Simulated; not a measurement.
# What other settings do to the phonons of (AlN)2(MgO)2 [0001] superlattice, started as wurtzite

Wanted: the effect of changed and faulty phonon settings on (AlN)2(MgO)2 [0001] superlattice, started as wurtzite.

Calculated with an electronic-structure code; DFT PBE, scalar-relativistic, plane waves, PAW.

The structure was built from a prototype and need not be the compound's stable phase.

### Step 1. Set-up

It takes space group P3m1 (No. 156, trigonal). The conventional cell has a = 3.419 Å, b = 3.419 Å, c = 8.615 Å, α = 90.00°, β = 90.00°, γ = 120.00°. Nearest to Al lie 4 O at 1.86 to 1.97 Å and 1 N at 1.90 Å. Al has 4 N at 1.91 to 2.02 Å and 1 O at 2.37 Å nearest. Mg has 4 N at 1.97 to 2.31 Å and 1 O at 2.54 Å nearest. Mg has 4 O at 2.02 to 2.25 Å and 1 N at 2.09 Å nearest. Nearest to N lie 4 Al at 1.90 to 2.02 Å and 1 Mg at 2.31 Å. Nearest to N lie 1 Al at 1.91 Å and 4 Mg at 1.97 to 2.09 Å. Farther neighbours and most contacts between anions are not listed.

### Step 2. Zone-centre response

The cell comes from relaxations at this level that are not shown. The zone centre is the only wavevector solved here; it holds the modes that light can see, as far as symmetry allows. The response to a homogeneous field gives the Born charges and the dielectric tensor, and its change with displacement the Raman tensors.

Input file input.yaml:

```yaml
crystal:
  lattice:
    - [3.4187131768, 0.0, 0.0]
    - [-1.7093565884, 2.9606924593, 0.0]
    - [0.0, 0.0, 8.6151362816]
  atoms:
    - { symbol: Al, position: [0.3333333333, 0.6666666667, -0.0284921094] }
    - { symbol: Al, position: [0.6666666667, 0.3333333333, 0.2399308671] }
    - { symbol: Mg, position: [0.3333333333, 0.6666666667, 0.4608632129] }
    - { symbol: Mg, position: [0.6666666667, 0.3333333333, 0.7038575132] }
    - { symbol: "N", position: [0.3333333333, 0.6666666667, 0.1922588282] }
    - { symbol: "N", position: [0.6666666667, 0.3333333333, 0.4614281509] }
    - { symbol: O, position: [0.3333333333, 0.6666666667, 0.7551547324] }
    - { symbol: O, position: [0.6666666667, 0.3333333333, 0.9649988047] }
kpoints:
  mp_grid: { grid: [9, 9, 4] }
hamiltonian:
  xc: pbe
scf:
  occupations: { method: fixed }
output:
  eigenvalues: true
phonons:
  method: dfpt
  dielectric: true
  rigid_motions: translations
  raman: true
```

Command:

```bash
> dft run input.yaml --threads 4 --pin off --max-ram 14336MiB --backend cpu --events-out ev --progress --plain --runs-dir out
```

Numbers of over 12 decimals in the logs are rounded to 6 here.

Log:

```text
Engine: dft, aarch64-unknown-linux-gnu
Pseudopotentials: kind: paw
Pseudopotential: Al, paw, valence charge 3, recommended cutoff 420 eV (normal), Al.paw
Pseudopotential: Mg, paw, valence charge 10, recommended cutoff 420 eV (normal), Mg.paw
Pseudopotential: N, paw, valence charge 5, recommended cutoff 420 eV (normal), N.paw
Pseudopotential: O, paw, valence charge 6, recommended cutoff 420 eV (normal), O.paw
Functional definition: PBE
  parameter kappa = 0.804
  parameter beta = 0.066725
  exchange = pbe_x(kappa = kappa, mu = beta*pi^2/3)
  correlation = pbe_c(beta = beta)
Crystal: 8 atoms, lattice volume = 87.200 Å³
Basis set: ecut = 420 eV, 1709 PW (Γ), exchange–correlation on 48×48×120 points (8 copies of the dense FFT grid, shifted against one another)
Bands: 32, of which v1, the nominal top of the filled ones, is band 24 counted from 1 (23 counted from 0)
Symmetry: 6 space group operations
k-points: 95 of 324 (irreducible under 2 space group operations, time reversal used)
Non-local potential: Al, projectors of the file, l = 0: 2, l = 1: 2, l = 2: 1
Non-local potential: Mg, projectors of the file, l = 0: 3, l = 1: 2, l = 2: 1
Non-local potential: N, projectors of the file, l = 0: 2, l = 1: 2, l = 2: 1
Non-local potential: O, projectors of the file, l = 0: 2, l = 1: 2, l = 2: 1
PAW form: soft (Blöchl's): semilocal exchange-correlation on the pseudo side does not see the compensation charge
PAW one-centre angular grid: Al, 110 points (default); XC on 64 Gauss nodes
PAW one-centre angular grid: Mg, 110 points (default); XC on 64 Gauss nodes
PAW one-centre angular grid: N, 110 points (default); XC on 64 Gauss nodes
PAW one-centre angular grid: O, 110 points (default); XC on 64 Gauss nodes
Initial density: superposition of atomic densities (neutral atoms: chi_scale 0, normalization atom), corrected by the library's trained network
Initial wavefunctions: pseudopotential atomic-orbital guess
Functional: x = pbe(κ = 0.804, μ = 0.219515), c = pbe(β = 0.066725)
SCF iter   1: F=—  HF=-6834.742279 eV  |F-HF|=—  |Δ(HF+E_count)|=         —  Δρ=1.82e-3  dr2=5.98e-3  ethr=1.77e-3  ⟨swp⟩=4.9  Hψ=11587  notcnv=0  defer=570
preconditioner: auto → Resta (q_TF=auto, 2.470 Å⁻¹)  ε∞=3.7  [insulator: Δε(μ)=1.998 eV  Ē_g=13.682 eV  n_scr=24 (ndim 8)  ℏωp=22.5 eV  f_vac=0.001  ε∞_Penn≈3.7]
SCF iter   2: F=—  HF=-6834.740888 eV  |F-HF|=—  |Δ(HF+E_count)|=   1.39e-3  Δρ=9.92e-4  dr2=1.32e-3  ethr=1.24e-5  ⟨swp⟩=2.0  Hψ=5769  notcnv=0  defer=570
SCF iter   3: F=—  HF=-6834.740862 eV  |F-HF|=—  |Δ(HF+E_count)|=   2.55e-5  Δρ=4.74e-4  dr2=2.75e-4  ethr=2.75e-6  ⟨swp⟩=2.0  Hψ=4088  notcnv=0  defer=570
SCF iter   4: F=—  HF=-6834.740852 eV  |F-HF|=—  |Δ(HF+E_count)|=   1.04e-5  Δρ=1.63e-4  dr2=2.53e-5  ethr=5.72e-7  ⟨swp⟩=2.1  Hψ=4214  notcnv=0  defer=557
SCF iter   5: F=—  HF=-6834.740854 eV  |F-HF|=—  |Δ(HF+E_count)|=   2.62e-6  Δρ=7.82e-5  dr2=5.34e-6  ethr=5.28e-8  ⟨swp⟩=2.0  Hψ=4071  notcnv=0  defer=296
SCF iter   6: F=—  HF=-6834.740855 eV  |F-HF|=—  |Δ(HF+E_count)|=   2.91e-7  Δρ=2.09e-5  dr2=3.22e-7  ethr=1.11e-8  ⟨swp⟩=2.0  Hψ=4253  notcnv=0  defer=265
SCF iter   7: F=—  HF=-6834.740856 eV  |F-HF|=—  |Δ(HF+E_count)|=   9.33e-7  Δρ=1.02e-5  dr2=9.37e-8  ethr=6.72e-10  ⟨swp⟩=2.0  Hψ=4959  notcnv=0  defer=264
SCF iter   8: F=—  HF=-6834.740856 eV  |F-HF|=—  |Δ(HF+E_count)|=   3.71e-8  Δρ=3.21e-6  dr2=6.01e-9  ethr=1.95e-10  ⟨swp⟩=2.0  Hψ=4205  notcnv=0  defer=264
SCF iter   9: F=—  HF=-6834.740856 eV  |F-HF|=—  |Δ(HF+E_count)|=   2.50e-9  Δρ=1.32e-6  dr2=1.28e-9  ethr=1.25e-11  ⟨swp⟩=2.0  Hψ=4306  notcnv=0  defer=264
SCF iter  10: F=-6834.740856 eV  HF=-6834.740856 eV  |F-HF|=5.91e-11  |Δ(HF+E_count)|=  4.12e-10  Δρ=3.39e-7  dr2=7.66e-11  ethr=1.00e-12  ⟨swp⟩=12.4  Hψ=21818  notcnv=0
SCF 1 converged in 10 iterations: F = -6834.740856 eV  dr2 = 7.66e-11
  greatest PAW one-centre occupation: 1.000 electrons in one spin orbital (limit 2), on the Mg atom at site 2 (counted from 0), in its partial waves of l = 1
NSCF: frozen V_eff on 4 k-points
DFPT response loops at Γ: preconditioner auto → Resta (q_TF=auto, 2.470 Å⁻¹)  ε∞=5.6 (no band partly filled); β = 1.00, the filter's whole step (`scf.mixing.beta` (0.50) is not read by the response loops at its default; to damp them type it under 1.00, their step now; it binds the ground state too); Broyden in place of MSR1
── the response to a field inside a basis, on 10×10×4 k-points: an SCF that follows is theirs, and a resumed run solves both again ──
Bands: 25, of which v1, the nominal top of the filled ones, is band 24 counted from 1 (23 counted from 0)
k-points: 110
Initial density: handed on by an earlier stage of this run
Initial wavefunctions: pseudopotential atomic-orbital guess (no wavefunctions were taken with the density)
Eigensolver: Dense (110 Hₖ)
SCF iter   1: F=—  HF=-6834.708333 eV  |F-HF|=—  |Δ(HF+E_count)|=         —  Δρ=3.46e-4  dr2=2.39e-5  ethr=1.00e-1
preconditioner: auto → Resta (q_TF=auto, 2.470 Å⁻¹)  ε∞=5.4  [insulator: Δε(μ)=2.045 eV  Ē_g=10.752 eV  n_scr=24 (ndim 8)  ℏωp=22.5 eV  f_vac=0.001  ε∞_Penn≈5.4]
SCF iter   2: F=—  HF=-6834.708341 eV  |F-HF|=—  |Δ(HF+E_count)|=   7.48e-6  Δρ=1.53e-4  dr2=6.08e-6  ethr=4.98e-8
SCF iter   3: F=—  HF=-6834.708344 eV  |F-HF|=—  |Δ(HF+E_count)|=   3.69e-6  Δρ=6.32e-5  dr2=9.84e-7  ethr=1.27e-8
SCF iter   4: F=—  HF=-6834.708345 eV  |F-HF|=—  |Δ(HF+E_count)|=   6.33e-7  Δρ=8.70e-6  dr2=5.84e-8  ethr=2.05e-9
SCF iter   5: F=—  HF=-6834.708345 eV  |F-HF|=—  |Δ(HF+E_count)|=   7.17e-9  Δρ=3.14e-6  dr2=6.39e-9  ethr=1.22e-10
SCF iter   6: F=—  HF=-6834.708345 eV  |F-HF|=—  |Δ(HF+E_count)|=   3.56e-9  Δρ=1.13e-6  dr2=9.67e-10  ethr=1.33e-11
SCF iter   7: F=—  HF=-6834.708345 eV  |F-HF|=—  |Δ(HF+E_count)|=  1.73e-10  Δρ=4.59e-7  dr2=1.75e-10  ethr=2.02e-12
SCF iter   8: F=-6834.708345 eV  HF=-6834.708345 eV  |F-HF|=7.28e-12  |Δ(HF+E_count)|=  4.91e-11  Δρ=9.87e-8  dr2=1.23e-11  ethr=1.00e-12
SCF 1 converged in 8 iterations: F = -6834.708345 eV  dr2 = 1.23e-11
DFPT response loops at Γ: preconditioner auto → Resta (q_TF=auto, 2.470 Å⁻¹)  ε∞=5.4 (no band partly filled); β = 1.00, the filter's whole step (`scf.mixing.beta` (0.50) is not read by the response loops at its default; to damp them type it under 1.00, their step now; it binds the ground state too); Broyden in place of MSR1
DFPT response loops at Γ: mixed as the last ones told, above
SCF converged after 10 iterations
Free energy (F): -6834.740856 eV
Harris-Foulkes:  -6834.740856 eV  (|F-HF|=5.91e-11)
Internal energy: -6834.740856 eV  (E = F + TS)
E sigma→0 (E₀):  -6834.740856 eV
Fermi energy:    7.662155 eV
--- Per-component energies (eV) ---
[...]
k-point 2: bands = [... 20 lower, 5.9456, 5.9456, 7.6622, 7.6622, 10.4048, 11.4357, 12.9033, 14.8955, ... 4 higher]
  k-point 94: bands = [... 20 lower, 5.2515, 6.2636, 6.5255, 7.1245, 12.3701, 13.3327, 13.8118, 14.9431, ... 4 higher]
--- Phonons (Γ-DFPT): 16 representative perturbations + reference, on 95 of 324 k-points (Σ response iterations 49) ---
  k mesh reduced under 2 symmetry operations, with k and −k counted as one. Each operation leaves every solved perturbation unchanged. A smaller set is not considered because the run solves the response to a homogeneous field
  ASR residual: 1.832e-3 → 0.000e0 eV/Å²; symmetrization residual: 2.053e-4 eV/Å²
  ASR residual per site (eV/Å²): 1.83e-3 1.65e-3 9.53e-4 1.63e-3 5.49e-4 1.56e-4 8.11e-4 8.66e-4
  Γ frequencies (cm⁻¹): 0.00 0.00 0.00 172.99 202.42 202.42 237.52 237.52 301.20 301.20 363.12 377.01 415.14 415.14 493.02 493.02 506.52 506.52 522.62 568.67 677.19 677.19 719.08 749.64
  ε∞ (high-frequency dielectric tensor):
        4.026018     0.000000    -0.000000
        0.000000     4.026018     0.000000
       -0.000000     0.000000     4.133274
  ε⁰ (static dielectric tensor: ions relaxed, cell fixed):
        9.056178     0.000000    -0.000000
        0.000000     9.056178    -0.000000
       -0.000000    -0.000000    21.701563
  ε⁰ − ε∞ (ionic part):
        5.030161     0.000000    -0.000000
        0.000000     5.030161    -0.000000
       -0.000000    -0.000000    17.568290
  softest optical mode at Γ: 172.99 cm⁻¹; the repairs (sum rule, projections) moved no ω² at Γ by more than (10.68 cm⁻¹)²
  Born effective charges Z* (e; rows j = field, columns β = displacement):
    site 0:
         2.68061    0.00000    0.00000
         0.00000    2.68061    0.00000
         0.00000   -0.00000    3.15592
    site 1:
         2.55312    0.00000   -0.00000
         0.00000    2.55312    0.00000
        -0.00000    0.00000    2.55422
    site 2:
         1.62551    0.00000    0.00000
         0.00000    1.62551   -0.00000
        -0.00000    0.00000    1.69315
    site 3:
         1.75744    0.00000    0.00000
         0.00000    1.75744   -0.00000
         0.00000   -0.00000    2.50226
    site 4:
        -2.53745   -0.00000    0.00000
        -0.00000   -2.53745   -0.00000
        -0.00000    0.00000   -2.28084
    site 5:
        -2.16025   -0.00000   -0.00000
        -0.00000   -2.16025   -0.00000
         0.00000   -0.00000   -2.47800
    site 6:
        -1.74268   -0.00000    0.00000
        -0.00000   -1.74268    0.00000
        -0.00000   -0.00000   -2.83992
    site 7:
        -2.17631   -0.00000    0.00000
        -0.00000   -2.17631    0.00000
         0.00000   -0.00000   -2.30680
  Z* charge neutrality: 5.388e-3 e pre-enforcement
  solved inside a basis spanned on kpoints, on 10×10×4 k-points transformed towards the longest dipole: ε∞ is read to err by 1.5e-2, Z* by 1.8e-2 e (field_mesh: kpoints solves on kpoints); Z* is corrected for what the basis lacks
  Raman tensors (in the event stream and the table raman_tensors.tsv): an entry may err by 1.4e-1 Å², one of the second-order susceptibility by 8.9e-2 pm/V (basis, points and sum rule); their sum over the sites missed zero by 6.718e-4 Å² ahead of its enforcement
  optical modes at Γ without the LO–TO term, one row a degenerate level:
      ω (cm⁻¹)  modes    IR ((D/Å)²/amu)  static Raman (Å⁴/amu)  depolarisation
        172.99      1            16.9447                 0.9934           0.004
        202.42      2             0.0684                 0.6504           0.750
        237.52      2             0.1254                 0.7145           0.750
        301.20      2             0.1830                 0.1678           0.750
        363.12      1             2.6145                 0.6405           0.741
        377.01      1             0.1428                25.1177           0.030
        415.14      2            41.4535                 1.0648           0.750
        493.02      2             1.3252                 7.4838           0.750
        506.52      2            29.1433                20.9881           0.750
        522.62      1            20.3870                 5.2508           0.019
        568.67      1            14.6149                37.8451           0.080
        677.19      2            21.0179                16.6692           0.750
        719.08      1             4.1309               119.5445           0.043
        749.64      1             1.9103                76.4731           0.011
  optical modes at Γ + LO–TO along q̂ = [1.0000, 0.0000, 0.0000]:
      ω (cm⁻¹)  modes    IR ((D/Å)²/amu)  static Raman (Å⁴/amu)  depolarisation
        172.99      1            16.9447                 0.9934           0.004
        202.42      1             0.0342                 0.3252           0.750
        202.62      1             0.0051                 0.3752           0.750
        237.52      1             0.0627                 0.3572           0.750
        237.81      1             0.0085                 0.3043           0.750
        301.20      1             0.0915                 0.0839           0.750
        301.48      1             0.0086                 0.1251           0.750
        363.12      1             2.6145                 0.6405           0.741
        377.01      1             0.1428                25.1177           0.030
        415.14      1            20.7267                 0.5324           0.750
        458.85      1             1.2375                 5.3165           0.750
        493.02      1             0.6626                 3.7419           0.750
        493.66      1             0.0153                 2.5282           0.750
        506.52      1            14.5717                10.4941           0.750
        522.62      1            20.3870                 5.2508           0.019
        568.67      1            14.6149                37.8451           0.080
        596.36      1             8.6081                11.7875           0.750
        677.19      1            10.5089                 8.3346           0.750
        719.08      1             4.1309               119.5445           0.043
        749.64      1             1.9103                76.4731           0.011
        777.01      1            36.7752                 5.3938           0.750
  optical modes at Γ + LO–TO along q̂ = [0.0000, 1.0000, 0.0000]:
      ω (cm⁻¹)  modes    IR ((D/Å)²/amu)  static Raman (Å⁴/amu)  depolarisation
        172.99      1            16.9447                 0.9934           0.004
        202.42      1             0.0342                 0.3252           0.750
        202.62      1             0.0051                 0.3752           0.750
        237.52      1             0.0627                 0.3572           0.750
        237.81      1             0.0085                 0.3043           0.750
[...]
optical modes at Γ + LO–TO along q̂ = [0.0000, 0.0000, 1.0000]:
      ω (cm⁻¹)  modes    IR ((D/Å)²/amu)  static Raman (Å⁴/amu)  depolarisation
[...]
270.96      1             2.7127                 0.8068           0.044
        301.20      2             0.1830                 0.1678           0.750
        374.00      1             0.3991                 9.0296           0.001
        379.86      1             0.5647                16.7223           0.069
        415.14      2            41.4535                 1.0648           0.750
        493.02      2             1.3252                 7.4838           0.750
        506.52      2            29.1433                20.9881           0.750
        548.01      1             0.5145                28.6314           0.024
        677.19      2            21.0179                16.6692           0.750
        679.18      1             9.5939               113.9542           0.080
        740.56      1             1.8714                 2.5557           0.001
        819.34      1            45.0890               123.1615           0.001
```

Run time: 11 min. Hardware: 4 threads of Arm Neoverse V1, shared host; peak memory 2.4 GiB; 41 min of CPU time.

This step gave:

| Item | Value |
| --- | --- |
| gap on the k-mesh | 1.928 eV |
| volume per atom | 10.90 Å³ |
| sum-rule residual before enforcement | 0.001832 eV/Å² |
| miss of the charge sum rule | 0.005388 e |
| estimated error of the dielectric tensor | 0.01497 |
| estimated error of the Born charges | 0.01768 e |
| point group | 3m |
| highest optical mode at the zone centre (no LO-TO term) | 749.6 cm⁻¹ |
| lowest optical zone-centre mode | 173.0 cm⁻¹ |
| mean high-frequency dielectric constant | 4.062 |
| largest Born charge (third of the trace) | 2.839 e |
| mean static dielectric constant | 13.27 |
| top of the zone-centre spectrum with the field | 819.3 cm⁻¹ |

Without the LO-TO term. Patterns of degenerate modes are one choice out of their space. Modes at Γ, with each element's share of the kinetic energy:

| mode | frequency (cm⁻¹) | symmetry | Al % | Mg % | N % | O % |
| --- | --- | --- | --- | --- | --- | --- |
| 1 | 0.0 | acoustic | 33 | 30 | 17 | 20 |
| 2 | 0.0 | acoustic | 33 | 30 | 17 | 20 |
| 3 | 0.0 | acoustic | 33 | 30 | 17 | 20 |
| 4 | 173.0 | A1 | 14 | 42 | 3 | 41 |
| 5 | 202.4 | E | 31 | 38 | 15 | 17 |
| 6 | 202.4 | E | 31 | 38 | 15 | 17 |
| 7 | 237.5 | E | 36 | 40 | 11 | 14 |
| 8 | 237.5 | E | 36 | 40 | 11 | 14 |
| 9 | 301.2 | E | 52 | 29 | 17 | 2 |
| 10 | 301.2 | E | 52 | 29 | 17 | 2 |
| 11 | 363.1 | A1 | 3 | 82 | 5 | 10 |
| 12 | 377.0 | A1 | 54 | 32 | 7 | 7 |
| 13 | 415.1 | E | 24 | 5 | 1 | 71 |
| 14 | 415.1 | E | 24 | 5 | 1 | 71 |
| 15 | 493.0 | E | 12 | 17 | 32 | 39 |
| 16 | 493.0 | E | 12 | 17 | 32 | 39 |
| 17 | 506.5 | E | 12 | 10 | 41 | 38 |
| 18 | 506.5 | E | 12 | 10 | 41 | 38 |
| 19 | 522.6 | A1 | 50 | 0 | 27 | 23 |
| 20 | 568.7 | A1 | 3 | 9 | 9 | 78 |
| 21 | 677.2 | E | 0 | 33 | 67 | 0 |
| 22 | 677.2 | E | 0 | 33 | 67 | 0 |
| 23 | 719.1 | A1 | 22 | 2 | 58 | 19 |
| 24 | 749.6 | A1 | 21 | 3 | 75 | 2 |

Displacements in mode 4 (173.0 cm⁻¹), the largest set to 1:
```
Al1  0.00  0.00 -0.38
Al2  0.00  0.00  0.37
Mg3  0.00  0.00  0.95
Mg4  0.00  0.00  0.22
N5   0.00  0.00 -0.29
N6   0.00  0.00  0.14
O7   0.00  0.00 -0.64
O8   0.00  0.00 -1.00
```

Displacements in mode 24 (749.6 cm⁻¹), the largest set to 1:
```
Al1  0.00  0.00 -0.50
Al2  0.00  0.00  0.03
Mg3  0.00  0.00  0.11
Mg4  0.00  0.00  0.17
N5   0.00  0.00  1.00
N6   0.00  0.00 -0.88
O7   0.00  0.00  0.14
O8   0.00  0.00  0.12
```

Before it was imposed, the acoustic sum rule was missed by 0.0018 eV/Å² and the charge sum rule by 0.0054 e. Small misses are needed for a sound result but don't prove that mesh and cutoff are converged. The lowest optical mode is real, 173 cm⁻¹.

### Step 3. Test: finite displacements in the unit cell alone

The change under test: finite displacements in the unit cell alone. Against the base run the input also has no field response, no Raman tensors and a cap on SCF iterations.

input.yaml: that of step 2 with these lines changed.

```diff
@@ -20,2 +20,3 @@
   occupations: { method: fixed }
+  max_iter: 50
 output:
@@ -23,5 +24,2 @@
 phonons:
-  method: dfpt
-  dielectric: true
-  rigid_motions: translations
-  raman: true
+  method: fd
```

Log:

```text
Error: invalid value for `phonons.supercell`: required by the finite-displacement method on a deck with neither qmesh nor qpoints — the diagonal repeat sets the real-space truncation of the force constants; set supercell: [n1, n2, n3], or qmesh: [n1, n2, n3] to solve the wavevectors of that mesh each in its own smallest supercell, or method: dfpt for the supercell-free response
```

Run time: 0.04 s. Hardware: 4 threads; peak memory 0.031 GiB.

The program refused the input before any cycle.

The program's message: “Error: invalid value for `phonons.supercell`: required by the finite-displacement method on a deck with neither qmesh nor qpoints — the diagonal repeat sets the real-space truncation of the force cons …”

The fault put into the input: finite displacements without a supercell.

(Part 1 of 2 ends here.)

[Logs are printed without paths, hosts, clocks, repeated set-up lines and the standing remarks that a program may print on its own settings, such as how far it seeks lower states.]

[Hosts, paths, dates, database ids (printed as entryN), source tags and the programs' standing remarks are cut or masked in the printed files.]
